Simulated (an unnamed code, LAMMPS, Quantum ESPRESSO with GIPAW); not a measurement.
# Reading the 11B spectrum of a model borate glass

The model is a borate glass of 43 atoms, B14Mg4O25, relaxed by DFT. Its 11B parameters were calculated by GIPAW (PBE, shifts against BF3·OEt2), field gradients by PAW.

Simulated spectrum: 11B fast MAS, 16.4 T (224.1 MHz), central transition to second order, lines broadened by 0.6 ppm; rigid lattice, with dipolar and J couplings and satellite transitions left out.

δ (ppm), intensity and a bar:
```
     19.2       0.00 
     18.5       0.00 
     17.7       0.00 
     17.0       0.00 
     16.2       0.03 #
     15.5       0.11 ###
     14.7       0.24 #######
     14.0       0.46 ##############
     13.2       0.68 ####################
     12.4       0.69 #####################
     11.7       0.91 ###########################
     11.0       1.00 ##############################
     10.9       1.00 ##############################
     10.2       0.84 #########################
      9.4       0.78 #######################
      8.7       0.70 #####################
      7.9       0.63 ###################
      7.2       0.71 #####################
      7.0       0.73 ######################
      6.4       0.54 ################
      5.7       0.39 ############
      4.9       0.30 #########
      4.1       0.15 #####
      3.4       0.05 #
      2.6       0.03 #
      1.9       0.00 
      1.1       0.00 
      0.4       0.00 
     -0.4       0.00 
     -1.1       0.01 
     -1.9       0.07 ##
     -2.6       0.75 #######################
     -2.6       0.73 ######################
     -3.4       0.38 ###########
     -3.7       0.81 ########################
     -4.2       0.26 ########
     -4.9       0.01 
     -5.7       0.01 
     -6.4       0.00 
     -7.1       0.00
```

Well-separated maxima, weaker and overlapping ones left out (ppm: height): 11.0: 1.00, 7.0: 0.73, -2.6: 0.75, -3.7: 0.81.

```
line  δ_iso (ppm)  span on the shift scale (ppm)  |C_Q| (MHz)   η_Q
   1         16.8                           27.1         2.69  0.21
   2         15.7                           24.7         2.86  0.23
   3         15.1                           25.3         2.41  0.35
   4         14.9                           16.5         2.28  0.36
   5         14.3                           34.2         2.28  0.50
   6         13.8                           53.3         2.08  0.70
   7         12.7                           37.2         2.32  0.36
   8         12.3                           29.6         2.49  0.39
   9         10.9                           23.2         2.36  0.26
  10         10.6                           28.2         2.25  0.42
  11          8.8                           36.2         2.17  0.57
  12          8.3                           11.7         2.21  0.21
  13         -2.3                           16.8         0.65  0.84
  14         -3.6                           10.8         0.47  0.70
```

**Question.** What surrounds the B atoms behind each line?

In the model: B[3]: lines 1, 2, 3, 4, 5, 6, 7, 8, 9, 10, 11, 12; B[4]: lines 13, 14. The classes stand apart in shift or in quadrupolar coupling.

```
atom  surroundings   further  mean bond (Å)  bridge angle (°)  δ_iso (ppm)
  B8          B[3]  next 3 B          1.385               125         16.8
  B5          B[3]  next 3 B          1.391               132         15.7
  B2          B[3]  next 3 B          1.386               130         15.1
 B13          B[3]  next 2 B          1.381               135         14.9
  B1          B[3]  next 2 B          1.380               141         14.3
  B7          B[3]  next 2 B          1.388               131         13.8
  B9          B[3]  next 2 B          1.374               142         12.7
 B12          B[3]  next 2 B          1.373               147         12.3
 B10          B[3]  next 3 B          1.377               137         10.9
  B4          B[3]  next 3 B          1.373               136         10.6
  B6          B[3]  next 2 B          1.367               156          8.8
 B14          B[3]  next 3 B          1.373               144          8.3
 B11          B[4]  next 4 B          1.485               130         -2.3
  B3          B[4]  next 4 B          1.481               142         -3.6
```

Higher coordination shields B: the mean shift drops by 16 ppm for each further neighbour. Planar BO3 has the far larger coupling (P_Q 2.4 against 0.6 MHz), which broadens its line and pulls it towards the narrow BO4 line, the more so the weaker the magnet. Over the 12 sites of class B[3], δ_iso falls with the mean bridging angle, by 0.25 ppm for each degree (correlation -0.76). The shares of structural units belong to this one small cell, cooled at 20 K/ps, and are not those of a real glass; strain and the lack of motion tend to raise C_Q of tetrahedral and modifier sites. The response used a single k-point, (¼, ¼, ¼). In tests on three oxide cells of about 25 atoms that left errors of 1 to 3.5 ppm on Si and Al, under 1 ppm on B, Li and H and 5 to 12 ppm on O (r.m.s., against a shifted 2×2×2 mesh); other nuclei were not tested. Spans missed by up to 10 ppm on Si and Al and by tens of ppm on O, so none are given for anions. The reference line of 11B has a scatter of 0.19 ppm.

Wall times in the study that this comes from, which may hold more runs than are used here (PBE, Mg4B14O25, 43 atoms), on shared hosts:

| program | run | k-mesh | cutoff | hardware | wall time |
| --- | --- | --- | --- | --- | --- |
| unnamed code | SCF and fields at the nuclei | 2×2×2 | 420 eV | 4 threads of Arm Neoverse V2 | 20 s |

Each time is that of one step. Some steps read the files of earlier runs, which need not all be listed here.

[Logs are printed without paths, hosts, clocks, repeated set-up lines and the standing remarks that a program may print on its own settings, such as how far it seeks lower states.]

[Hosts, paths, dates, database ids (printed as entryN), source tags and the programs' standing remarks are cut or masked in the printed files.]

[Where a shifted k mesh is named, it is that of the shielding runs; field gradients and relaxations by the unnamed code can have run on the unshifted mesh.]

[This study's Quantum ESPRESSO runs used a patched development version (8.0dev).]
